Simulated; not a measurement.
# Scatterers in a linear Cu chain, part 4 of 5

Wanted: T(E), conductance and thermopower of the chain with each of a few defects.

DFT PBEsol, plane waves, PAW; relaxation of a chain's period (the session's first sound run).

So far, conductance of the junction (G₀): step 4 (transmission, 13 atoms, spin none) 1.07; step 7 (15 atoms, defect HH set into the chain) 0.667.

## Step 9: Relaxing the junction, spin collinear, defect OO set into the chain

This step: DFT PBEsol, plane waves, PAW; relaxation of a junction in a chain, ends held.

System of this step: linear Cu chain, OO set into the chain. The cell holds 15 atoms: 13 Cu and 2 O. Its edges and angles: a = 7.500 Å, b = 7.500 Å, c = 31.926 Å, α = 90.0°, β = 90.0°, γ = 90.0°. Regions: held atoms, 7 atoms (7 Cu); free atoms, 8 atoms (6 Cu and 2 O). Vacuum lies along a and b. The structure's axis is c.

8 atoms at the defect are free to relax, while 7 stay where the perfect chain has them, so that the ends still repeat as a lead.

input.yaml

```yaml
crystal:
  lattice:
    - [7.5, 0.0, 0.0]
    - [0.0, 7.5, 0.0]
    - [0.0, 0.0, 31.925599029]
  atoms:
    - { symbol: Cu, position: [0.5, 0.5, 0.0] }
    - { symbol: Cu, position: [0.5, 0.5, 0.070642127] }
    - { symbol: Cu, position: [0.5, 0.5, 0.141284255] }
    - { symbol: Cu, position: [0.5, 0.5, 0.211926382] }
    - { symbol: Cu, position: [0.5, 0.5, 0.282568509] }
    - { symbol: Cu, position: [0.5, 0.5, 0.353210637] }
    - { symbol: Cu, position: [0.5, 0.5, 0.423852764] }
    - { symbol: Cu, position: [0.5, 0.5, 0.576147236] }
    - { symbol: Cu, position: [0.5, 0.5, 0.646789363] }
    - { symbol: Cu, position: [0.5, 0.5, 0.717431491] }
    - { symbol: Cu, position: [0.5, 0.5, 0.788073618] }
    - { symbol: Cu, position: [0.5, 0.5, 0.858715745] }
    - { symbol: Cu, position: [0.5, 0.5, 0.929357873] }
    - { symbol: O, position: [0.52, 0.5, 0.482771001], spin: 0.3 }
    - { symbol: O, position: [0.48, 0.5, 0.523490675], spin: 0.3 }
magnetization:
  spin_polarized: true
kpoints:
  mp_grid: { grid: [1, 1, 2] }
scf:
  occupations: { method: fermi_dirac, width: 0.05 }
hamiltonian:
  xc: pbesol
relax:
  constraints: [{ sites: [0, 1, 2, 3, 10, 11, 12] }]
  f_tol: 0.03
  max_steps: 40
```

Command:

```
$ dft run input.yaml --threads 4 --pin off --max-ram 8192MiB --backend cpu --events-out ev --progress --plain --runs-dir out
```

Numbers of over 12 decimals in the logs are rounded to 6 here.

Log:

```text
[...]
Crystal: 15 atoms, lattice volume = 1795.815 Å³
Basis set: ecut = 420 eV, 35195 PW (Γ), exchange–correlation on 108×108×432 points (8 copies of the dense FFT grid, shifted against one another)
Bands: 156, of which v1, the nominal top of the filled ones, is band 130 counted from 1 (129 counted from 0)
Symmetry: 2 space group operations
[...]
k-points: 2
[...]
Starting moments: Σ|m| = 0.6 μB on 2 of 15 sites
[...]
SCF iter   1: F=—  HF=-86746.735566 eV  |F-HF|=—  |Δ(HF+E_count)|=         —  Δρ=3.43e-2 (↑3.16e-2 ↓3.43e-2)  dr2=5.57e1  dr2_m=1.42e-1  M=0.211 μB ∫|m|=0.305 μB  β_m=0.30  ethr=3.10e-3  ⟨swp⟩=7.8  Hψ=2770  notcnv=0  defer=3
[...]
SCF iter  24: F=-86740.100707 eV  HF=-86740.100716 eV  |F-HF|=9.21e-6  |Δ(HF+E_count)|=   7.35e-6  Δρ=1.58e-5 (↑1.15e-5 ↓1.58e-5)  dr2=1.01e-5  dr2_m=5.96e-7  M=2.269 μB ∫|m|=2.394 μB  ethr=6.91e-9  ⟨swp⟩=3.0  Hψ=1534  notcnv=0
SCF 1 converged in 24 iterations: F = -86740.100707 eV  dr2 = 1.01e-5
[...]
relax step   1: F+E_penalty+E_count = -86740.10070699 eV  Δ(F+E_penalty+E_count) = +0.000e0 eV  max|allowed force component| = 2.894e0 eV/Å  Δτ_max = 0.0000 Å  (24 SCF iters, dr2 threshold 2.25e-5 eV, accepted)
[...]
Starting moments: Σ|m| = 0.6 μB on 2 of 15 sites; this step starts from the density that it was given
[...]
SCF iter  14: F=-86740.218567 eV  HF=-86740.218612 eV  |F-HF|=4.48e-5  |Δ(HF+E_count)|=   4.13e-6  Δρ=2.29e-5 (↑1.93e-5 ↓2.29e-5)  dr2=6.74e-5  dr2_m=2.39e-6  M=2.216 μB ∫|m|=2.343 μB  ethr=3.51e-8  ⟨swp⟩=2.0  Hψ=1438  notcnv=0
SCF 2 converged in 14 iterations: F = -86740.218567 eV  dr2 = 6.74e-5
relax step   2: F+E_penalty+E_count = -86740.21856740 eV  Δ(F+E_penalty+E_count) = -1.179e-1 eV  max|allowed force component| = 2.026e0 eV/Å  Δτ_max = 0.0591 Å  (14 SCF iters, dr2 threshold 1.00e-4 eV, accepted)
[...]
SCF iter  14: F=-86740.497133 eV  HF=-86740.497148 eV  |F-HF|=1.49e-5  |Δ(HF+E_count)|=   3.96e-6  Δρ=2.36e-5 (↑2.13e-5 ↓2.36e-5)  dr2=2.79e-5  dr2_m=2.03e-6  M=1.828 μB ∫|m|=2.034 μB  ethr=3.86e-8  ⟨swp⟩=1.8  Hψ=1592  notcnv=0
SCF 3 converged in 14 iterations: F = -86740.497133 eV  dr2 = 2.79e-5
[...]
relax step   3: F+E_penalty+E_count = -86740.49713274 eV  Δ(F+E_penalty+E_count) = -2.786e-1 eV  max|allowed force component| = 9.096e-1 eV/Å  Δτ_max = 0.1949 Å  (14 SCF iters, dr2 threshold 1.00e-4 eV, accepted)
[...]
relax step   4: F+E_penalty+E_count = -86740.73722332 eV  Δ(F+E_penalty+E_count) = -2.401e-1 eV  max|allowed force component| = 1.299e0 eV/Å  Δτ_max = 0.2000 Å  (15 SCF iters, dr2 threshold 1.00e-4 eV, accepted)
[...]
relax step   5: F+E_penalty+E_count = -86740.88843963 eV  Δ(F+E_penalty+E_count) = -1.512e-1 eV  max|allowed force component| = 7.849e-1 eV/Å  Δτ_max = 0.1956 Å  (10 SCF iters, dr2 threshold 1.00e-4 eV, accepted)
[...]
relax step   6: F+E_penalty+E_count = -86740.94915133 eV  Δ(F+E_penalty+E_count) = -6.071e-2 eV  max|allowed force component| = 4.194e-1 eV/Å  Δτ_max = 0.1544 Å  (10 SCF iters, dr2 threshold 1.00e-4 eV, accepted)
[...]
relax step   7: F+E_penalty+E_count = -86740.96721821 eV  Δ(F+E_penalty+E_count) = -1.807e-2 eV  max|allowed force component| = 7.469e-2 eV/Å  Δτ_max = 0.1294 Å  (11 SCF iters, dr2 threshold 5.02e-5 eV, accepted)
SCF iter   1: F=—  HF=-86740.969613 eV  |F-HF|=—  |Δ(HF+E_count)|=         —  Δρ=4.66e-4 (↑2.72e-4 ↓4.66e-4)  dr2=4.54e-3  dr2_m=5.36e-4  M=1.154 μB ∫|m|=1.410 μB  β_m=0.30  ethr=2.61e-5  ⟨swp⟩=3.8  Hψ=1157  notcnv=0  defer=64
[...]
SCF iter  15: F=-86740.967964 eV  HF=-86740.967964 eV  |F-HF|=4.79e-8  |Δ(HF+E_count)|=   1.12e-8  Δρ=9.77e-7 (↑8.58e-7 ↓9.77e-7)  dr2=5.88e-8  dr2_m=2.05e-9  M=1.145 μB ∫|m|=1.413 μB  ethr=3.86e-11  ⟨swp⟩=3.0  Hψ=1542  notcnv=0
SCF 8 converged in 15 iterations: F = -86740.967964 eV  dr2 = 5.88e-8
relax step   8: F+E_penalty+E_count = -86740.96796352 eV  Δ(F+E_penalty+E_count) = -7.453e-4 eV  max|allowed force component| = 2.623e-3 eV/Å  Δτ_max = 0.0292 Å  (15 SCF iters, accepted)
SCF converged after 15 iterations
Magnetization: 1.1448 μB (130.0724 up, 128.9276 down)
Absolute magnetization: 1.4162 μB (∫|ρ↑−ρ↓|, with the PAW one-centre terms)
[...]
Per-site moments (μB) at R_I (Å): [(-0.00584641, 0.930308), (-0.00288491, 0.930308), (-0.00837725, 0.930308), (0.000206027, 0.930308), (0.00123367, 0.989676), (0.027101, 0.966480), (0.153087, 0.762966), (0.153438, 0.762940), (0.027400, 0.966713), (0.00106916, 0.990484), (0.000459881, 0.930308), (-0.0082633, 0.930308), (-0.00292871, 0.930308), (0.269640, 0.547548), (0.269718, 0.547548)]
Free energy (F): -86740.967964 eV
[...]
Internal energy: -86740.812129 eV  (E = F + TS)
E sigma→0 (E₀):  -86740.890046 eV
Entropy (-TS):   -0.155835 eV (-10.389 meV/atom)
Fermi energy:    -3.324284 eV
[...]
--- Forces (eV/Å), atoms counted from 1 ---
  atom   1  Cu    -0.00066750     0.00000000     0.00038294
  atom   2  Cu     0.02678476     0.00000000     0.00674455
  atom   3  Cu     0.05206375     0.00000000     0.00912059
  atom   4  Cu    -0.07578916     0.00000000     0.71012178
  atom   5  Cu    -0.00084691     0.00000000     0.00249619
  atom   6  Cu     0.00186748     0.00000000     0.00189964
  atom   7  Cu    -0.00084610     0.00000000     0.00241750
  atom   8  Cu     0.00115727     0.00000000    -0.00141184
  atom   9  Cu    -0.00145524     0.00000000    -0.00158535
  atom  10  Cu     0.00002737     0.00000000    -0.00184767
  atom  11  Cu     0.07367532     0.00000000    -0.71244398
  atom  12  Cu    -0.04775748     0.00000000    -0.00848194
  atom  13  Cu    -0.02606290     0.00000000    -0.00761142
  atom  14  O     -0.00262281     0.00000000     0.00017604
  atom  15  O      0.00049869     0.00000000     0.00000631
  max |Σ_I F_I| component: 2.65e-5 eV/Å
--- Relaxed structure (8 steps of the walk, 8 accepted, 0 SCFs on fresh bases) ---
  F+E_penalty+E_count = -86740.96796352 eV   max|allowed force component| = 2.623e-3 eV/Å
  atoms:
    - { symbol: Cu, position: [0.5, 0.5, 0.0] }
    - { symbol: Cu, position: [0.5, 0.5, 0.070642127] }
    - { symbol: Cu, position: [0.5, 0.5, 0.141284255] }
    - { symbol: Cu, position: [0.5, 0.5, 0.211926] }
    - { symbol: Cu, position: [0.549610, 0.5, 0.286224] }
    - { symbol: Cu, position: [0.441530, 0.5, 0.356955] }
    - { symbol: Cu, position: [0.523737, 0.5, 0.427757] }
    - { symbol: Cu, position: [0.480285, 0.5, 0.571860] }
    - { symbol: Cu, position: [0.561298, 0.5, 0.642757] }
    - { symbol: Cu, position: [0.453749, 0.5, 0.713598] }
    - { symbol: Cu, position: [0.5, 0.5, 0.788073618] }
    - { symbol: Cu, position: [0.5, 0.5, 0.858715745] }
    - { symbol: Cu, position: [0.5, 0.5, 0.929358] }
    - { symbol: O, position: [0.563930, 0.5, 0.484918] }
    - { symbol: O, position: [0.440390, 0.5, 0.514690] }
```

Run time: 3.1 min. Hardware: 4 threads of Intel Xeon Platinum 8488C (Sapphire Rapids), shared host; peak memory 4.2 GiB; 11 min of CPU time.

Step by step:

| step | energy less that of the first step (eV) | largest force component (eV/Å) |
| --- | --- | --- |
| 1 | 0.0000 | 2.8938 |
| 2 | -0.1179 | 2.0255 |
| 3 | -0.3964 | 0.9096 |
| 4 | -0.6365 | 1.2989 |
| 5 | -0.7877 | 0.7849 |
| 6 | -0.8484 | 0.4194 |
| 7 | -0.8665 | 0.0747 |
| 8 | -0.8673 | 0.0026 |

The run keeps the 2 symmetry operations that it works with, so distortions that break them were not tested.

The atoms that moved most (Å):

| atom | dx | dy | dz | length |
| --- | --- | --- | --- | --- |
| Cu9 | 0.460 | 0.000 | -0.129 | 0.477 |
| Cu6 | -0.439 | 0.000 | 0.120 | 0.455 |
| O15 | -0.297 | 0.000 | -0.281 | 0.409 |
| Cu5 | 0.372 | 0.000 | 0.117 | 0.390 |
| Cu10 | -0.347 | 0.000 | -0.122 | 0.368 |
| O14 | 0.329 | 0.000 | 0.069 | 0.337 |
| Cu7 | 0.178 | 0.000 | 0.125 | 0.217 |
| Cu8 | -0.148 | 0.000 | -0.137 | 0.201 |

The relaxed structure:

```cif
data_structure
_symmetry_space_group_name_H-M 'P 1'
_symmetry_Int_Tables_number 1
_cell_length_a 7.5000
_cell_length_b 7.5000
_cell_length_c 31.9256
_cell_angle_alpha 90.000
_cell_angle_beta 90.000
_cell_angle_gamma 90.000
_cell_volume 1795.81
loop_
_atom_site_label
_atom_site_type_symbol
_atom_site_fract_x
_atom_site_fract_y
_atom_site_fract_z
_atom_site_occupancy
Cu1 Cu 0.50000 0.50000 0.00000 1
Cu2 Cu 0.50000 0.50000 0.07064 1
Cu3 Cu 0.50000 0.50000 0.14128 1
Cu4 Cu 0.50000 0.50000 0.21193 1
Cu5 Cu 0.54961 0.50000 0.28622 1
Cu6 Cu 0.44153 0.50000 0.35696 1
Cu7 Cu 0.52374 0.50000 0.42776 1
Cu8 Cu 0.48028 0.50000 0.57186 1
Cu9 Cu 0.56130 0.50000 0.64276 1
Cu10 Cu 0.45375 0.50000 0.71360 1
Cu11 Cu 0.50000 0.50000 0.78807 1
Cu12 Cu 0.50000 0.50000 0.85872 1
Cu13 Cu 0.50000 0.50000 0.92936 1
O14 O 0.56393 0.50000 0.48492 1
O15 O 0.44039 0.50000 0.51469 1
```

This step gave:

* energy at zero smearing: -86740.8900 eV
* total moment: 1.145 μB
* absolute moment: 1.416 μB

Site moment by atom:

| atom | site moment (μB) |
| --- | --- |
| Cu1 | -0.006 |
| Cu2 | -0.003 |
| Cu3 | -0.008 |
| Cu4 | 0.000 |
| Cu5 | 0.001 |
| Cu6 | 0.027 |
| Cu7 | 0.153 |
| Cu8 | 0.153 |
| Cu9 | 0.027 |
| Cu10 | 0.001 |
| Cu11 | 0.000 |
| Cu12 | -0.008 |
| Cu13 | -0.003 |
| O14 | 0.270 |
| O15 | 0.270 |

The largest force component on a free atom ends at 0.003 eV/Å, under the limit of 0.03. The first O ends nearest to O at 1.33 Å and Cu at 1.85 Å; its sphere holds +0.27 μB. 2 atoms of the wire itself, hydrogen apart, moved by over 0.45 Å, up to 0.48 Å.

## Step 10: Transmission, 15 atoms, spin collinear

This step: DFT PBEsol, plane waves, PAW; transmission of a junction in a chain.

The transmission is computed for this geometry, now with spin, unlike the transmission run before, since moments are present or seeded here.

input.yaml

```yaml
crystal:
  lattice:
    - [7.5, 0.0, 0.0]
    - [0.0, 7.5, 0.0]
    - [0.0, 0.0, 31.925599029]
  atoms:
    - { symbol: Cu, position: [0.5, 0.5, 0.0] }
    - { symbol: Cu, position: [0.5, 0.5, 0.070642127] }
    - { symbol: Cu, position: [0.5, 0.5, 0.141284255] }
    - { symbol: Cu, position: [0.5, 0.5, 0.211926382] }
    - { symbol: Cu, position: [0.54960999, 0.5, 0.2862240294] }
    - { symbol: Cu, position: [0.4415297894, 0.5, 0.3569551022] }
    - { symbol: Cu, position: [0.5237371422, 0.5, 0.4277573646], spin: 0.15 }
    - { symbol: Cu, position: [0.4802849071, 0.5, 0.5718604572], spin: 0.15 }
    - { symbol: Cu, position: [0.5612984203, 0.5, 0.6427569405] }
    - { symbol: Cu, position: [0.4537486099, 0.5, 0.7135977054] }
    - { symbol: Cu, position: [0.5, 0.5, 0.788073618] }
    - { symbol: Cu, position: [0.5, 0.5, 0.858715745] }
    - { symbol: Cu, position: [0.5, 0.5, 0.929357873] }
    - { symbol: O, position: [0.5639300572, 0.5, 0.484917899], spin: 0.27 }
    - { symbol: O, position: [0.4403895736, 0.5, 0.5146903769], spin: 0.27 }
magnetization:
  spin_polarized: true
kpoints:
  mp_grid: { grid: [1, 1, 4] }
scf:
  occupations: { method: fermi_dirac, width: 0.05 }
hamiltonian:
  xc: pbesol
output:
  transmission:
    e_range: [-2, 2]
    de: 0.035
    kmesh: [1, 1]
    reduced_basis: true
    leads: [[12, 0]]
  dos: { projected: true, e_range: [-4, 3] }
  write_potential: true
  write_density: true
  volumetric_format: npy
```

Log:

```text
[...]
Crystal: 15 atoms, lattice volume = 1795.815 Å³
Basis set: ecut = 420 eV, 35195 PW (Γ)
Bands: 156, of which v1, the nominal top of the filled ones, is band 130 counted from 1 (129 counted from 0)
Symmetry: 2 space group operations
[...]
k-points: 3 of 4 (time reversal used)
[...]
Starting moments: Σ|m| = 0.84 μB on 4 of 15 sites
[...]
SCF iter   1: F=—  HF=-86747.325874 eV  |F-HF|=—  |Δ(HF+E_count)|=         —  Δρ=3.31e-2 (↑3.08e-2 ↓3.31e-2)  dr2=5.45e1  dr2_m=1.24e-1  M=0.480 μB ∫|m|=0.575 μB  β_m=0.30  ethr=3.10e-3  ⟨swp⟩=7.3  Hψ=4120  notcnv=0  defer=21
[...]
SCF iter  28: F=-86740.969370 eV  HF=-86740.969370 eV  |F-HF|=1.70e-8  |Δ(HF+E_count)|=  2.18e-10  Δρ=1.18e-6 (↑1.09e-6 ↓1.18e-6)  dr2=9.19e-8  dr2_m=1.43e-9  M=1.211 μB ∫|m|=1.441 μB  ethr=3.86e-11  ⟨swp⟩=10.5  Hψ=4220  notcnv=0
SCF 1 converged in 28 iterations: F = -86740.969370 eV  dr2 = 9.19e-8
[...]
transmission: 80 of 480 steps passed
transmission: 120 of 480 steps passed
[...]
transmission: 480 of 480 steps passed
[...]
SCF converged after 28 iterations
Magnetization: 1.2108 μB (130.1054 up, 128.8946 down)
Absolute magnetization: 1.4451 μB (∫|ρ↑−ρ↓|, with the PAW one-centre terms)
[...]
Per-site moments (μB) at R_I (Å): [(-0.00302079, 0.930308), (-0.0018494, 0.930308), (-0.00700049, 0.930308), (0.000898673, 0.930308), (0.00248951, 0.989676), (0.029440, 0.966480), (0.156068, 0.762966), (0.156426, 0.762940), (0.029771, 0.966713), (0.00232791, 0.990484), (0.00117465, 0.930308), (-0.00684391, 0.930308), (-0.00186863, 0.930308), (0.273156, 0.547548), (0.273242, 0.547548)]
Free energy (F): -86740.969370 eV
[...]
Internal energy: -86740.818969 eV  (E = F + TS)
E sigma→0 (E₀):  -86740.894170 eV
Entropy (-TS):   -0.150401 eV (-10.027 meV/atom)
Fermi energy:    -3.315124 eV
[...]
--- Band table (eV; the first three rows and the last of 6) ---
  k-point 0 ↑: bands = [... 126 lower, -3.5495, -3.4737, -3.4361, -3.4206, -3.2342, -2.8123, -2.0171, -1.2926, ... 22 higher]
  k-point 1 ↑: bands = [... 126 lower, -3.5408, -3.4743, -3.4363, -3.4215, -3.2825, -2.7697, -2.0528, -1.2517, ... 22 higher]
  k-point 2 ↑: bands = [... 126 lower, -3.5169, -3.4763, -3.4370, -3.4224, -3.3355, -2.7292, -2.0888, -1.2088, ... 22 higher]
  k-point 2 ↓: bands = [... 126 lower, -3.4392, -3.4234, -3.3944, -3.3220, -2.9353, -2.6686, -2.0745, -1.1771, ... 22 higher]
--- Transmission ---
  basis      : 497 plane waves across, 40 finite elements along
  points     : 1, standing for a mesh of 1 x 1
[...]
filled         : 53.3 meV over the level at which it is neutral
    channels       : 1.000000e0 up, 1.000000e0 down
[...]
junction   : crystal 0 to crystal 0, 0.43 to 30.10 Å
    transmission   : 1.770815e-1 up, 7.968146e-1 down
    error estimate : 7.740259e-6 up, 6.302373e-5 down from the reduction of the transverse basis, at the most 1.287555e-2 at -0.810000 eV
    conductance    : 6.5989e13 S/m² at 300 K (6.6919e13 on every other energy)
[...]
resistance     : 4.7096e-3 Ω µm² beyond half of each lead's own
```

Run time: 2.8 min. Hardware: 4 threads; peak memory 4.8 GiB.

This step gave:

```
energy at zero smearing                                       : -86740.8942 eV
total moment                                                  : 1.211 μB
absolute moment                                               : 1.445 μB
transmission at the energy nearest the Fermi level, spin up   : 0.1771
transmission at the energy nearest the Fermi level, spin down : 0.7968
channels at the energy nearest the Fermi level, spin up       : 1
channels at the energy nearest the Fermi level, spin down     : 1
step of the lead's Hamiltonian                                : 20.7 meV
conductance of the junction                                   : 0.4791 G₀
```

Table of transmission by energy, zero at the Fermi level:

| energy (eV) | spin up | spin down |
| --- | --- | --- |
| -2.00 | 0.343 | 0.365 |
| -1.90 | 0.426 | 0.363 |
| -1.79 | 0.646 | 0.504 |
| -1.72 | 0.879 | 0.629 |
| -1.69 | 0.323 | 0.695 |
| -1.58 | 0.413 | 0.0782 |
| -1.48 | 0.221 | 0.378 |
| -1.37 | 0.167 | 0.252 |
| -1.23 | 1.78 | 1.01 |
| -1.20 | 1.92 | 1.40 |
| -1.12 | 1.61 | 1.63 |
| -1.02 | 0.971 | 1.16 |
| -0.92 | 1.32 | 0.641 |
| -0.84 | 1.89 | 1.21 |
| -0.81 | 1.67 | 1.23 |
| -0.70 | 0.510 | 0.333 |
| -0.60 | 1.77 | 1.58 |
| -0.53 | 1.78 | 0.643 |
| -0.49 | 1.01 | 0.390 |
| -0.46 | 1.88 | 1.17 |
| -0.39 | 1.21 | 0.781 |
| -0.28 | 0.404 | 0.995 |
| -0.18 | 0.269 | 0.979 |
| -0.07 | 0.244 | 0.918 |
| -0.01 | 0.177 | 0.797 |
| 0.07 | 0.138 | 0.654 |
| 0.17 | 0.100 | 0.456 |
| 0.28 | 0.0756 | 0.311 |
| 0.38 | 0.0592 | 0.216 |
| 0.48 | 0.0478 | 0.155 |
| 0.59 | 0.0396 | 0.115 |
| 0.69 | 0.0336 | 0.0885 |
| 0.80 | 0.0292 | 0.0703 |
| 0.91 | 0.0259 | 0.0575 |
| 1.01 | 0.0234 | 0.0485 |
| 1.11 | 0.0216 | 0.0420 |
| 1.22 | 0.0204 | 0.0373 |
| 1.36 | 0.0194 | 0.0332 |
| 1.47 | 0.0193 | 0.0313 |
| 1.57 | 0.0196 | 0.0303 |
| 1.68 | 0.0203 | 0.0300 |
| 1.78 | 0.0217 | 0.0305 |
| 1.89 | 0.0237 | 0.0318 |
| 1.99 | 0.0267 | 0.0341 |

Open channels of the lead against energy, zero at the Fermi level:

| energy (eV) | spin up | spin down |
| --- | --- | --- |
| -2.00 | 1 | 1 |
| -1.90 | 1 | 1 |
| -1.79 | 3 | 3 |
| -1.69 | 3 | 3 |
| -1.58 | 3 | 3 |
| -1.48 | 3 | 3 |
| -1.37 | 3 | 3 |
| -1.23 | 3 | 3 |
| -1.12 | 4 | 4 |
| -1.02 | 4 | 4 |
| -0.92 | 6 | 6 |
| -0.81 | 6 | 4 |
| -0.70 | 6 | 6 |
| -0.60 | 6 | 6 |
| -0.49 | 4 | 4 |
| -0.39 | 4 | 4 |
| -0.28 | 4 | 4 |
| -0.18 | 4 | 4 |
| -0.07 | 1 | 1 |
| -0.01 | 1 | 1 |
| 0.07 | 1 | 1 |
| 0.17 | 1 | 1 |
| 0.28 | 1 | 1 |
| 0.38 | 1 | 1 |
| 0.48 | 1 | 1 |
| 0.59 | 1 | 1 |
| 0.69 | 1 | 1 |
| 0.80 | 1 | 1 |
| 0.91 | 1 | 1 |
| 1.01 | 1 | 1 |
| 1.11 | 1 | 1 |
| 1.22 | 1 | 1 |
| 1.36 | 1 | 1 |
| 1.47 | 1 | 1 |
| 1.57 | 1 | 1 |
| 1.68 | 1 | 1 |
| 1.78 | 1 | 1 |
| 1.89 | 1 | 1 |
| 1.99 | 1 | 1 |

Projected DOS an atom over height of the atomic layer and energy from the Fermi level. Layers: Cu Cu Cu Cu Cu Cu Cu O O Cu Cu Cu Cu Cu Cu (hydrogen named only where alone); broadened by a Gaussian of 0.15 eV, since few k-points sample the long cell.

Values in states/eV, 22 rows by 15 columns, each cell a mean:
```
 0.6  0.2  0.1  0.5  0.3  0.1  0.3  0.1  0.1  0.3  0.1  0.3  0.5  0.1  0.2
 0.4  0.2  0.1  0.4  0.2  0.0  0.3  0.1  0.1  0.3  0.0  0.2  0.4  0.1  0.2
 0.0  0.1  0.1  0.1  0.1  0.0  0.1  0.0  0.0  0.1  0.0  0.1  0.1  0.1  0.1
 0.0  0.5  0.3  0.1  0.6  0.1  0.4  0.4  0.4  0.4  0.1  0.6  0.1  0.3  0.5
 0.1  0.3  0.3  0.1  0.4  0.2  0.5  1.0  1.0  0.5  0.2  0.4  0.1  0.3  0.3
 1.2  0.8  1.2  0.9  0.7  0.4  0.4  0.6  0.6  0.4  0.4  0.7  0.9  1.2  0.8
 3.4  3.5  3.6  4.5  3.3  1.4  0.7  0.5  0.5  0.7  1.4  3.3  4.6  3.6  3.5
 5.7  6.5  5.1  9.2  9.0  4.7  1.4  0.8  0.8  1.4  4.8  9.1  9.3  5.1  6.5
 9.0  9.6  8.3 10.2 11.7 10.7  2.0  0.8  0.8  2.0 10.9 11.8 10.2  8.3  9.6
 8.9  8.0  9.6  6.4  6.8 10.6  2.7  0.5  0.5  2.7 10.5  6.7  6.4  9.6  8.0
 4.2  4.6  4.1  3.6  4.4  5.4  7.4  0.4  0.4  7.4  5.4  4.4  3.5  4.1  4.6
 3.0  2.0  2.5  2.9  3.1  3.5 11.7  0.4  0.4 11.7  3.5  3.1  2.9  2.5  2.0
 2.7  2.7  3.9  2.3  1.4  2.2  6.1  0.2  0.2  6.1  2.2  1.4  2.3  3.9  2.7
 2.6  2.9  2.5  1.2  0.7  1.4  3.1  0.3  0.3  3.1  1.3  0.7  1.2  2.5  2.9
 0.9  0.6  0.6  0.5  0.5  1.1  1.7  0.3  0.3  1.7  1.1  0.5  0.5  0.6  0.6
 0.4  0.3  0.4  0.4  0.7  1.2  1.5  0.6  0.6  1.5  1.2  0.7  0.4  0.4  0.3
 0.6  0.3  0.2  0.6  0.9  1.1  1.5  0.9  0.9  1.5  1.1  0.9  0.6  0.2  0.3
 0.3  0.3  0.5  0.6  0.5  0.6  0.8  0.6  0.6  0.8  0.6  0.5  0.6  0.5  0.3
 0.4  0.7  1.1  0.7  0.3  0.2  0.2  0.2  0.2  0.2  0.2  0.3  0.7  1.1  0.7
 1.1  1.0  0.8  0.4  0.1  0.0  0.0  0.0  0.0  0.0  0.0  0.1  0.4  0.8  1.0
 0.4  0.3  0.2  0.1  0.0  0.0  0.0  0.0  0.0  0.0  0.0  0.0  0.1  0.2  0.3
 0.0  0.0  0.0  0.0  0.0  0.0  0.0  0.0  0.0  0.0  0.0  0.0  0.0  0.0  0.0
```
Columns: height of the atomic layer (Å) from 0 to 29.7 (not evenly spaced); rows upwards: energy from the Fermi level (eV) from -3.98 to 1.47.

The conductance is 0.479 G₀, with 1 spin-up and 1 spin-down channels open in the lead. The lead's Hamiltonian steps by 20.7 meV, which the program lets pass, though it counts in the error estimate. The largest term of the program's error estimate is 13 %.

(Part 4 of 5 ends here.)

[Logs are printed without paths, hosts, clocks, repeated set-up lines and the standing remarks that a program may print on its own settings, such as how far it seeks lower states.]

[Hosts, paths, dates, database ids (printed as entryN), source tags and the programs' standing remarks are cut or masked in the printed files.]
